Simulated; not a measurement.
# Re(0001) with 2 layers of random Re-Ta, 2x2: scattering by chemical disorder

Wanted: resistance against the alloy's length, first Re(0001) with 2 layers of random Re-Ta, 2x2.

Program: an electronic-structure code. Level of theory: plane-wave DFT, PBE, PAW files; ballistic transport by layer matching (Landauer), zero bias; PAW set soft_1. Results are calculated unless marked as measured.

## 1. Starting point

The cell holds 48 atoms: 42 Re and 6 Ta. Cell: a = 5.522 Å, b = 5.522 Å, c = 26.749 Å, α = 90.0°, β = 90.0°, γ = 120.0°. It derives from Re. Regions: lead, 40 atoms (40 Re); scattering region, 8 atoms (6 Ta and 2 Re). The structure is stacked along c, and the current runs across the ab planes.

## 2. With 2 alloy layers

In 2 layers a share of 0.75 of the sites is given to Ta at random. The layers about the cell's end stay perfect and serve as the lead. Energies from -0.05 to 0.05 eV in steps of 0.05 eV are too few for the program's thermal sum, so it prints no conductance; for a metal the transmission near the Fermi level serves, at a fraction of the cost.

input.yaml

```yaml
crystal:
  lattice:
    - [5.5216, 0.0, 0.0]
    - [-2.7608, 4.7818458695, 0.0]
    - [0.0, 0.0, 26.7492]
  atoms:
    - { symbol: Re, position: [0.1666666667, 0.3333333333, 0.0416666667] }
    - { symbol: Re, position: [0.1666666667, 0.8333333333, 0.0416666667] }
    - { symbol: Re, position: [0.6666666667, 0.3333333333, 0.0416666667] }
    - { symbol: Re, position: [0.6666666667, 0.8333333333, 0.0416666667] }
    - { symbol: Re, position: [0.3333333333, 0.1666666667, 0.125] }
    - { symbol: Re, position: [0.3333333333, 0.6666666667, 0.125] }
    - { symbol: Re, position: [0.8333333333, 0.1666666667, 0.125] }
    - { symbol: Re, position: [0.8333333333, 0.6666666667, 0.125] }
    - { symbol: Re, position: [0.1666666667, 0.3333333333, 0.2083333333] }
    - { symbol: Re, position: [0.1666666667, 0.8333333333, 0.2083333333] }
    - { symbol: Re, position: [0.6666666667, 0.3333333333, 0.2083333333] }
    - { symbol: Re, position: [0.6666666667, 0.8333333333, 0.2083333333] }
    - { symbol: Re, position: [0.3333333333, 0.1666666667, 0.2916666667] }
    - { symbol: Re, position: [0.3333333333, 0.6666666667, 0.2916666667] }
    - { symbol: Re, position: [0.8333333333, 0.1666666667, 0.2916666667] }
    - { symbol: Re, position: [0.8333333333, 0.6666666667, 0.2916666667] }
    - { symbol: Re, position: [0.1666666667, 0.3333333333, 0.375] }
    - { symbol: Re, position: [0.1666666667, 0.8333333333, 0.375] }
    - { symbol: Re, position: [0.6666666667, 0.3333333333, 0.375] }
    - { symbol: Re, position: [0.6666666667, 0.8333333333, 0.375] }
    - { symbol: Ta, position: [0.3333333333, 0.1666666667, 0.4583333333] }
    - { symbol: Re, position: [0.3333333333, 0.6666666667, 0.4583333333] }
    - { symbol: Ta, position: [0.8333333333, 0.1666666667, 0.4583333333] }
    - { symbol: Ta, position: [0.8333333333, 0.6666666667, 0.4583333333] }
    - { symbol: Re, position: [0.1666666667, 0.3333333333, 0.5416666667] }
    - { symbol: Ta, position: [0.1666666667, 0.8333333333, 0.5416666667] }
    - { symbol: Ta, position: [0.6666666667, 0.3333333333, 0.5416666667] }
    - { symbol: Ta, position: [0.6666666667, 0.8333333333, 0.5416666667] }
    - { symbol: Re, position: [0.3333333333, 0.1666666667, 0.625] }
    - { symbol: Re, position: [0.3333333333, 0.6666666667, 0.625] }
    - { symbol: Re, position: [0.8333333333, 0.1666666667, 0.625] }
    - { symbol: Re, position: [0.8333333333, 0.6666666667, 0.625] }
    - { symbol: Re, position: [0.1666666667, 0.3333333333, 0.7083333333] }
    - { symbol: Re, position: [0.1666666667, 0.8333333333, 0.7083333333] }
    - { symbol: Re, position: [0.6666666667, 0.3333333333, 0.7083333333] }
    - { symbol: Re, position: [0.6666666667, 0.8333333333, 0.7083333333] }
    - { symbol: Re, position: [0.3333333333, 0.1666666667, 0.7916666667] }
    - { symbol: Re, position: [0.3333333333, 0.6666666667, 0.7916666667] }
    - { symbol: Re, position: [0.8333333333, 0.1666666667, 0.7916666667] }
    - { symbol: Re, position: [0.8333333333, 0.6666666667, 0.7916666667] }
    - { symbol: Re, position: [0.1666666667, 0.3333333333, 0.875] }
    - { symbol: Re, position: [0.1666666667, 0.8333333333, 0.875] }
    - { symbol: Re, position: [0.6666666667, 0.3333333333, 0.875] }
    - { symbol: Re, position: [0.6666666667, 0.8333333333, 0.875] }
    - { symbol: Re, position: [0.3333333333, 0.1666666667, 0.9583333333] }
    - { symbol: Re, position: [0.3333333333, 0.6666666667, 0.9583333333] }
    - { symbol: Re, position: [0.8333333333, 0.1666666667, 0.9583333333] }
    - { symbol: Re, position: [0.8333333333, 0.6666666667, 0.9583333333] }
kpoints:
  mp_grid: { grid: [5, 5, 1] }
hamiltonian:
  xc: pbe
  pseudopotentials: { kind: paw, paw: { folder: soft_1 } }
scf:
  occupations: { method: fermi_dirac, width: 0.1 }
output:
  transmission:
    leads: [[0, 8]]
    kmesh: [10, 10]
    e_range: [-0.05, 0.05]
    de: 0.05
  write_potential: true
  write_density: true
  volumetric_format: npy
```

Command:

```sh
dft run input.yaml --threads 4 --pin off --max-ram 15360MiB --backend cpu --events-out ev --progress --plain --runs-dir out
```

Numbers of over 12 decimals in the logs are rounded to 6 here.

The log of the run:

```text
Engine: dft, aarch64-unknown-linux-gnu
Pseudopotentials: kind: paw
Pseudopotential: Re, paw, valence charge 15, recommended cutoff 420 eV (normal), soft_1/Re.paw
Pseudopotential: Ta, paw, valence charge 13, recommended cutoff 420 eV (normal), soft_1/Ta.paw
Functional definition: PBE
  parameter kappa = 0.804
  parameter beta = 0.066725
  exchange = pbe_x(kappa = kappa, mu = beta*pi^2/3)
  correlation = pbe_c(beta = beta)
Crystal: 48 atoms, lattice volume = 706.271 Å³
Basis set: ecut = 420 eV, 13787 PW (Γ)
Bands: 425, of which v1, the nominal top of the filled ones, is band 354 counted from 1 (353 counted from 0)
Symmetry: 4 space group operations
Space group: C2/m (ITA 12), of the structure as read, at distance tolerance 8.9e-5 Å
k-points: 9 of 25
Non-local potential: Re, projectors of the file, l = 0: 3, l = 1: 2, l = 2: 2, l = 3: 1
Non-local potential: Ta, projectors of the file, l = 0: 3, l = 1: 2, l = 2: 2, l = 3: 1
PAW form: soft (Blöchl's): semilocal exchange-correlation on the pseudo side does not see the compensation charge
PAW one-centre angular grid: Re, 590 points (default); XC on 64 Gauss nodes
PAW one-centre angular grid: Ta, 590 points (default); XC on 64 Gauss nodes
Initial density: superposition of atomic densities (chi_scale 0.1, normalization cell, long waves of neutral atoms (reshape's long-wave potential 9.08 eV rms, cloud 3.21 Å wide))
Initial wavefunctions: pseudopotential atomic-orbital guess
Functional: x = pbe(κ = 0.804, μ = 0.219515), c = pbe(β = 0.066725)
SCF iter   1: F=—  HF=-516148.198178 eV  |F-HF|=—  |Δ(HF+E_count)|=         —  Δρ=1.08e-1  dr2=2.05e3  ethr=3.10e-3  ⟨swp⟩=5.0  Hψ=11834  notcnv=0  defer=11
preconditioner: auto → Kerker (q_TF=auto, 2.729 Å⁻¹)  [metal: Δε(μ)=0.012 eV  Ē_g=5.627 eV  σ=0.100 eV  W_gap=0.03  n_scr=268 (ndim 8)  ℏωp=25.2 eV  f_vac=0.000  D(μ)=41.20/eV (n_scr^D=392)]
SCF iter   2: F=—  HF=-516118.189735 eV  |F-HF|=—  |Δ(HF+E_count)|=    3.00e1  Δρ=6.31e-2  dr2=8.44e2  ethr=3.10e-3  ⟨swp⟩=2.0  Hψ=5484  notcnv=0  defer=208
SCF iter   3: F=—  HF=-516105.643769 eV  |F-HF|=—  |Δ(HF+E_count)|=    1.25e1  Δρ=2.06e-2  dr2=1.25e2  ethr=3.10e-3  ⟨swp⟩=2.7  Hψ=6199  notcnv=0  defer=204
SCF iter   4: F=—  HF=-516104.574400 eV  |F-HF|=—  |Δ(HF+E_count)|=    1.07e0  Δρ=5.02e-3  dr2=6.21e0  ethr=3.10e-3  ⟨swp⟩=1.8  Hψ=4236  notcnv=0  defer=192
SCF iter   5: F=—  HF=-516104.517448 eV  |F-HF|=—  |Δ(HF+E_count)|=   5.70e-2  Δρ=8.01e-4  dr2=1.31e-1  ethr=8.78e-4  ⟨swp⟩=2.3  Hψ=4162  notcnv=0  defer=167
SCF iter   6: F=—  HF=-516104.516594 eV  |F-HF|=—  |Δ(HF+E_count)|=   8.54e-4  Δρ=1.94e-4  dr2=1.33e-2  ethr=1.86e-5  ⟨swp⟩=1.0  Hψ=3814  notcnv=0  defer=167
SCF iter   7: F=—  HF=-516104.516518 eV  |F-HF|=—  |Δ(HF+E_count)|=   7.55e-5  Δρ=5.78e-5  dr2=1.34e-3  ethr=1.88e-6  ⟨swp⟩=1.0  Hψ=3658  notcnv=0  defer=167
SCF iter   8: F=—  HF=-516104.516505 eV  |F-HF|=—  |Δ(HF+E_count)|=   1.30e-5  Δρ=7.18e-6  dr2=1.90e-5  ethr=1.89e-7  ⟨swp⟩=1.0  Hψ=3658  notcnv=0  defer=167
SCF iter   9: F=—  HF=-516104.517695 eV  |F-HF|=—  |Δ(HF+E_count)|=   1.19e-3  Δρ=1.58e-6  dr2=9.33e-7  ethr=2.68e-9  ⟨swp⟩=1.0  Hψ=3797  notcnv=0  defer=167
SCF iter  10: F=-516104.517695 eV  HF=-516104.517695 eV  |F-HF|=1.98e-9  |Δ(HF+E_count)|=   4.31e-9  Δρ=2.36e-7  dr2=2.04e-9  ethr=1.41e-11  ⟨swp⟩=8.6  Hψ=9938  notcnv=0
SCF 1 converged in 10 iterations: F = -516104.517695 eV  dr2 = 2.04e-9
  greatest PAW one-centre occupation: 1.000 electrons in one spin orbital (limit 2), on the Re atom at site 24 (counted from 0), in its partial waves of l = 0
transmission: 158 of 1550 steps passed
transmission: 311 of 1550 steps passed
[...]
transmission: 1550 of 1550 steps passed
SCF converged after 10 iterations
Free energy (F): -516104.517695 eV
Harris-Foulkes:  -516104.517695 eV  (|F-HF|=1.98e-9)
Internal energy: -516103.092423 eV  (E = F + TS)
E sigma→0 (E₀):  -516103.805059 eV
Entropy (-TS):   -1.425272 eV (-29.693 meV/atom)
Fermi energy:    23.990244 eV
--- Per-component energies (eV) ---
  E_band       = -3224.812315
  E_kinetic    = 24408.973120
  E_local      = -36670.504961  (includes V_loc(G=0)·N_el)
  E_nonlocal   = 3311.359407
  E_hartree    = 13171.579096
  E_xc         = -16932.555946
  E_vxc        = -13624.791763  (∫ρ·V_xc dr)
  E_paw        = -415428.722709  (= ΣΔE_a)
  E_vpaw       = -6993.013023  (= ΣTr[D̂ρ^β])
  E_aug_tail   = 0.002691  (compensation charges beyond the density's cutoff)
  E_ewald      = -87963.223121
  E_smearing   = -1.425272  (= −TS)
  E_closure    = 0.000000  (closes the sum)
  Σ components = -516104.517695   (vs F -516104.517695, Δ=0.00e0)
--- Band table (eV; the first three rows and the last of 9) ---
  k-point 0: bands = [... 350 lower, 24.4906, 24.5002, 24.5732, 24.5835, 24.5954, 24.6844, 24.7029, 24.7108, ... 67 higher]
  k-point 1: bands = [... 350 lower, 24.0770, 24.2059, 24.2235, 24.2398, 24.2656, 24.3392, 24.3398, 24.4535, ... 67 higher]
  k-point 2: bands = [... 350 lower, 23.6932, 23.7160, 23.7307, 23.8051, 23.8578, 23.8618, 23.9075, 23.9242, ... 67 higher]
  k-point 8: bands = [... 350 lower, 23.7135, 23.7333, 23.7921, 23.8158, 23.8249, 23.9130, 23.9531, 23.9626, ... 67 higher]
--- Transmission ---
  basis      : 235 plane waves across, 50 finite elements along
  points     : 31, standing for a mesh of 10 x 10
  energies   : 3 from -0.050000 to 0.050000 eV about the Fermi level, 0.050000 eV apart; the leads are filled to 0.000000 eV, and channels, transmission and decay are at 0.000000 eV
  crystal 0  : Re8, at the sites [0, 8], period 4.4582 Å, over 22.29 Å; its Hamiltonian steps by up to 21.6 meV
    offset         : up to 0.0000 Å between an atom of the period and one for which it stands
    channels       : 5.380000e0 a spin
    conductance    : none, the energies end too early or step too widely for 300 K: set another output.transmission.e_range or a lower de, or, where they end at an eighth of basis.ecutwfc, a higher one
  junction   : crystal 0 to crystal 0, 0.70 to 22.99 Å
    transmission   : 2.267351e0 a spin
    conductance    : none, the energies end too early or step too widely for 300 K: set another output.transmission.e_range or a lower de, or, where they end at an eighth of basis.ecutwfc, a higher one
```

Wall time 5.1 min (4 threads of Arm Neoverse V2, shared host); peak memory 5.9 GiB.

In the SCF lines HF is the Harris–Foulkes energy and dr2 the Hartree energy of the density residual, in eV; the loop may stop once dr2 is under the threshold and the program's other checks hold. Hψ counts applications of the Hamiltonian.

This step gave:

* free energy: -516104.5177 eV
* energy at zero smearing: -516103.8051 eV
* Fermi energy: 23.99 eV
* cell area: 26.40 Å²
* transmission per spin nearest the Fermi level: 2.267
* open channels per spin nearest the Fermi level: 5.38
* step of the lead's potential: 21.6 meV

Per spin. Transmission, zone mean against energy, zero at the Fermi level:

| energy (eV) | transmission, zone mean |
| --- | --- |
| -0.0500 | 2.21 |
| 0.0000 | 2.27 |
| 0.0500 | 2.22 |

Per spin. Open channels, zone mean, lead against energy, zero at the Fermi level:

| energy (eV) | open channels, zone mean, lead |
| --- | --- |
| -0.0500 | 5.26 |
| 0.0000 | 5.38 |
| 0.0500 | 5.08 |

Transmission over k1 and k2. At 0.0000 eV from the Fermi level.

Values, 10 rows by 10 columns:
```
1.44 1.65 1.42 0.86 1.04 1.47 1.41 0.78 0.65 1.12
1.78 1.75 2.03 2.31 1.95 1.79 1.04 1.74 0.65 0.91
1.78 1.52 2.43 4.74 5.42 4.92 1.95 0.86 1.87 1.12
1.44 1.75 2.43 5.45 5.95 5.61 5.42 2.31 1.42 1.50
1.24 1.65 2.03 4.74 5.95 6.11 5.95 4.74 2.03 1.65
1.44 1.50 1.42 2.31 5.42 5.61 5.95 5.45 2.43 1.75
1.78 1.12 1.87 0.86 1.95 4.92 5.42 4.74 2.43 1.52
1.78 0.91 0.65 1.74 1.04 1.79 1.95 2.31 2.03 1.75
1.44 1.12 0.65 0.78 1.41 1.47 1.04 0.86 1.42 1.65
1.24 1.50 1.87 1.74 1.41 1.02 1.41 1.74 1.87 1.50
```
Columns: k1 (b1) from -0.5 to 0.4; rows upwards: k2 (b2) from -0.5 to 0.4.

Open channels over k1 and k2. At 0.0000 eV from the Fermi level.

Ten even steps from '0' (3.0) to '9' (11.0):
```
1310131111
2111111211
2018881021
1118998111
1318989813
1111899811
2120188810
2112111111
1111131013
1122111221
```
Columns: k1 (b1) from -0.5 to 0.4; rows upwards: k2 (b2) from -0.5 to 0.4.

Over the solved energies the transmission per spin lies between 2.21 and 2.27, out of 5.24 channels of the lead on average (up to 5.38).

## 3. With 6 alloy layers

In 6 layers a share of 0.75 of the sites is given to Ta at random. A fresh draw is used; the growth of the resistance with length is what counts.

System of this step: Re(0001) with 6 layers of random Re-Ta, 2x2. The cell holds 64 atoms: 46 Re and 18 Ta. Its edges and angles: a = 5.522 Å, b = 5.522 Å, c = 35.666 Å, α = 90.0°, β = 90.0°, γ = 120.0°. It derives from Re. Regions: lead, 40 atoms (40 Re); scattering region, 24 atoms (6 Re and 18 Ta). The structure is stacked along c, and the current runs across the ab planes.

input.yaml

```yaml
crystal:
  lattice:
    - [5.5216, 0.0, 0.0]
    - [-2.7608, 4.7818458695, 0.0]
    - [0.0, 0.0, 35.6656]
  atoms:
    - { symbol: Re, position: [0.1666666667, 0.3333333333, 0.03125] }
    - { symbol: Re, position: [0.1666666667, 0.8333333333, 0.03125] }
    - { symbol: Re, position: [0.6666666667, 0.3333333333, 0.03125] }
    - { symbol: Re, position: [0.6666666667, 0.8333333333, 0.03125] }
    - { symbol: Re, position: [0.3333333333, 0.1666666667, 0.09375] }
    - { symbol: Re, position: [0.3333333333, 0.6666666667, 0.09375] }
    - { symbol: Re, position: [0.8333333333, 0.1666666667, 0.09375] }
    - { symbol: Re, position: [0.8333333333, 0.6666666667, 0.09375] }
    - { symbol: Re, position: [0.1666666667, 0.3333333333, 0.15625] }
    - { symbol: Re, position: [0.1666666667, 0.8333333333, 0.15625] }
    - { symbol: Re, position: [0.6666666667, 0.3333333333, 0.15625] }
    - { symbol: Re, position: [0.6666666667, 0.8333333333, 0.15625] }
    - { symbol: Re, position: [0.3333333333, 0.1666666667, 0.21875] }
    - { symbol: Re, position: [0.3333333333, 0.6666666667, 0.21875] }
    - { symbol: Re, position: [0.8333333333, 0.1666666667, 0.21875] }
    - { symbol: Re, position: [0.8333333333, 0.6666666667, 0.21875] }
    - { symbol: Re, position: [0.1666666667, 0.3333333333, 0.28125] }
    - { symbol: Re, position: [0.1666666667, 0.8333333333, 0.28125] }
    - { symbol: Re, position: [0.6666666667, 0.3333333333, 0.28125] }
    - { symbol: Re, position: [0.6666666667, 0.8333333333, 0.28125] }
    - { symbol: Re, position: [0.3333333333, 0.1666666667, 0.34375] }
    - { symbol: Ta, position: [0.3333333333, 0.6666666667, 0.34375] }
    - { symbol: Ta, position: [0.8333333333, 0.1666666667, 0.34375] }
    - { symbol: Re, position: [0.8333333333, 0.6666666667, 0.34375] }
    - { symbol: Ta, position: [0.1666666667, 0.3333333333, 0.40625] }
    - { symbol: Re, position: [0.1666666667, 0.8333333333, 0.40625] }
    - { symbol: Ta, position: [0.6666666667, 0.3333333333, 0.40625] }
    - { symbol: Ta, position: [0.6666666667, 0.8333333333, 0.40625] }
    - { symbol: Ta, position: [0.3333333333, 0.1666666667, 0.46875] }
    - { symbol: Ta, position: [0.3333333333, 0.6666666667, 0.46875] }
    - { symbol: Re, position: [0.8333333333, 0.1666666667, 0.46875] }
    - { symbol: Ta, position: [0.8333333333, 0.6666666667, 0.46875] }
    - { symbol: Ta, position: [0.1666666667, 0.3333333333, 0.53125] }
    - { symbol: Ta, position: [0.1666666667, 0.8333333333, 0.53125] }
    - { symbol: Ta, position: [0.6666666667, 0.3333333333, 0.53125] }
    - { symbol: Ta, position: [0.6666666667, 0.8333333333, 0.53125] }
    - { symbol: Ta, position: [0.3333333333, 0.1666666667, 0.59375] }
    - { symbol: Re, position: [0.3333333333, 0.6666666667, 0.59375] }
    - { symbol: Ta, position: [0.8333333333, 0.1666666667, 0.59375] }
    - { symbol: Re, position: [0.8333333333, 0.6666666667, 0.59375] }
    - { symbol: Ta, position: [0.1666666667, 0.3333333333, 0.65625] }
    - { symbol: Ta, position: [0.1666666667, 0.8333333333, 0.65625] }
    - { symbol: Ta, position: [0.6666666667, 0.3333333333, 0.65625] }
    - { symbol: Ta, position: [0.6666666667, 0.8333333333, 0.65625] }
    - { symbol: Re, position: [0.3333333333, 0.1666666667, 0.71875] }
    - { symbol: Re, position: [0.3333333333, 0.6666666667, 0.71875] }
    - { symbol: Re, position: [0.8333333333, 0.1666666667, 0.71875] }
    - { symbol: Re, position: [0.8333333333, 0.6666666667, 0.71875] }
    - { symbol: Re, position: [0.1666666667, 0.3333333333, 0.78125] }
    - { symbol: Re, position: [0.1666666667, 0.8333333333, 0.78125] }
    - { symbol: Re, position: [0.6666666667, 0.3333333333, 0.78125] }
    - { symbol: Re, position: [0.6666666667, 0.8333333333, 0.78125] }
    - { symbol: Re, position: [0.3333333333, 0.1666666667, 0.84375] }
    - { symbol: Re, position: [0.3333333333, 0.6666666667, 0.84375] }
    - { symbol: Re, position: [0.8333333333, 0.1666666667, 0.84375] }
    - { symbol: Re, position: [0.8333333333, 0.6666666667, 0.84375] }
    - { symbol: Re, position: [0.1666666667, 0.3333333333, 0.90625] }
    - { symbol: Re, position: [0.1666666667, 0.8333333333, 0.90625] }
    - { symbol: Re, position: [0.6666666667, 0.3333333333, 0.90625] }
    - { symbol: Re, position: [0.6666666667, 0.8333333333, 0.90625] }
    - { symbol: Re, position: [0.3333333333, 0.1666666667, 0.96875] }
    - { symbol: Re, position: [0.3333333333, 0.6666666667, 0.96875] }
    - { symbol: Re, position: [0.8333333333, 0.1666666667, 0.96875] }
    - { symbol: Re, position: [0.8333333333, 0.6666666667, 0.96875] }
kpoints:
  mp_grid: { grid: [5, 5, 1] }
hamiltonian:
  xc: pbe
  pseudopotentials: { kind: paw, paw: { folder: soft_1 } }
scf:
  occupations: { method: fermi_dirac, width: 0.1 }
output:
  transmission:
    leads: [[0, 8]]
    kmesh: [10, 10]
    e_range: [-0.05, 0.05]
    de: 0.05
  write_potential: true
  write_density: true
  volumetric_format: npy
```

The log of the run:

```text
[...]
Crystal: 64 atoms, lattice volume = 941.695 Å³
Basis set: ecut = 420 eV, 18377 PW (Γ)
Bands: 555, of which v1, the nominal top of the filled ones, is band 462 counted from 1 (461 counted from 0)
Symmetry: 1 space group operations
[...]
k-points: 13 of 25 (time reversal used)
[...]
SCF iter   1: F=—  HF=-678829.873911 eV  |F-HF|=—  |Δ(HF+E_count)|=         —  Δρ=1.22e-1  dr2=1.11e4  ethr=3.10e-3  ⟨swp⟩=5.0  Hψ=22387  notcnv=0  defer=96
[...]
SCF iter  10: F=-678768.812537 eV  HF=-678768.812537 eV  |F-HF|=2.10e-9  |Δ(HF+E_count)|=   2.33e-9  Δρ=2.36e-7  dr2=2.33e-9  ethr=1.08e-11  ⟨swp⟩=2.1  Hψ=7445  notcnv=0
SCF 1 converged in 10 iterations: F = -678768.812537 eV  dr2 = 2.33e-9
[...]
transmission: 339 of 3380 steps passed
transmission: 676 of 3380 steps passed
[...]
transmission: 3380 of 3380 steps passed
SCF converged after 10 iterations
Free energy (F): -678768.812537 eV
[...]
Internal energy: -678766.804947 eV  (E = F + TS)
E sigma→0 (E₀):  -678767.808742 eV
Entropy (-TS):   -2.007590 eV (-31.369 meV/atom)
Fermi energy:    23.946574 eV
[...]
--- Band table (eV; the first three rows and the last of 13) ---
  k-point 0: bands = [... 458 lower, 24.3510, 24.3868, 24.4818, 24.5448, 24.5598, 24.5818, 24.6316, 24.7073, ... 89 higher]
  k-point 1: bands = [... 458 lower, 24.1359, 24.1528, 24.2034, 24.2448, 24.2732, 24.2925, 24.2985, 24.3393, ... 89 higher]
  k-point 2: bands = [... 458 lower, 23.6635, 23.7320, 23.7584, 23.7796, 23.7866, 23.8134, 23.8445, 23.8870, ... 89 higher]
  k-point 12: bands = [... 458 lower, 23.7539, 23.7691, 23.7956, 23.8500, 23.8907, 23.9141, 23.9561, 23.9735, ... 89 higher]
--- Transmission ---
  basis      : 235 plane waves across, 65 finite elements along
  points     : 52, standing for a mesh of 10 x 10
[...]
channels       : 5.380000e0 a spin
[...]
junction   : crystal 0 to crystal 0, 0.70 to 31.91 Å
    transmission   : 1.725369e0 a spin
[...]
```

It took 16 min on 4 threads; peak memory 10 GiB.

This step gave:

```
free energy                                   : -678768.8125 eV
energy at zero smearing                       : -678767.8087 eV
Fermi energy                                  : 23.95 eV
transmission per spin nearest the Fermi level : 1.725
step of the lead's potential                  : 4.1 meV
```

Per spin. Table of transmission, zone mean by energy, zero at the Fermi level:

| energy (eV) | transmission, zone mean |
| --- | --- |
| -0.0500 | 1.76 |
| 0.0000 | 1.73 |
| 0.0500 | 1.70 |

Over the solved energies the transmission per spin lies between 1.70 and 1.76, out of 5.24 channels of the lead on average (up to 5.38).

[end of part 1 of 2]

[Logs are printed without paths, hosts, clocks, repeated set-up lines and the standing remarks that a program may print on its own settings, such as how far it seeks lower states.]

[Hosts, paths, dates, database ids (printed as entryN), source tags and the programs' standing remarks are cut or masked in the printed files.]
